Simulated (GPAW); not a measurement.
```
Ballistic transport through a Ru chain with CO on top of one atom, from relaxati
1.0
     9.00000    0.00000    0.00000
     0.00000    9.00000    0.00000
     0.00000    0.00000   38.25000
Ru C O
17 1 1
Direct
  0.50000 0.50000 0.02941
  0.50000 0.50000 0.08824
  0.50000 0.50000 0.14706
  0.50000 0.50000 0.20588
  0.50000 0.50000 0.26471
  0.50000 0.50000 0.32353
  0.50000 0.50000 0.38235
  0.60484 0.50000 0.43551
  0.53267 0.50000 0.50000
  0.60484 0.50000 0.56449
  0.50000 0.50000 0.61765
  0.50000 0.50000 0.67647
  0.50000 0.50000 0.73529
  0.50000 0.50000 0.79412
  0.50000 0.50000 0.85294
  0.50000 0.50000 0.91176
  0.50000 0.50000 0.97059
  0.73249 0.50000 0.50000
  0.86534 0.50000 0.50000
# method: GPAW LCAO, PAW setups; Landauer transmission from Green's functions with principal layers (ASE), zero bias (and 2 further levels or steps)
# program: GPAW 26.7.0
# settings of one run: DZP basis, PBE, grid spacing 0.18 Å, smearing width 0.1 eV, energies (-2, 2, 0.025) eV, broadening 0.0001 eV, 1×1×2 SCF mesh, 10 k-points along the leads, period 11.25 Å, temperature 300 K, bias (0.1, 0.2, 0.5, 1, 1.5, 2) V
# cost: 7 runs, 2.3 h in all on 1 thread of Arm Neoverse V1, shared host (the runs of this entry)
# notes: This run has no spin polarisation, although Ru can carry a moment. The leads kept an estimated spacing and the cell its length, so the junction may be under some tension or compression. The geometry comes from the orbital basis, which tends to overbind, and kept the symmetry of the start, so a structure of lower symmetry may lie lower. The run had no spin polarisation, so a magnetic state, which chains and small molecules with open shells often have, wasn’t tested. The currents use the zero-bias T(E) throughout, which holds only while the bias is small against the distance to the nearest feature.
# conductance: 2.93 G₀
# transmission at the Fermi level, mean of the spins: 2.93
# thermopower: 3.18 μV/K
```

[Logs are printed without paths, hosts, clocks, repeated set-up lines and the standing remarks that a program may print on its own settings, such as how far it seeks lower states.]

[Hosts, paths, dates, database ids (printed as entryN), source tags and the programs' standing remarks are cut or masked in the printed files.]
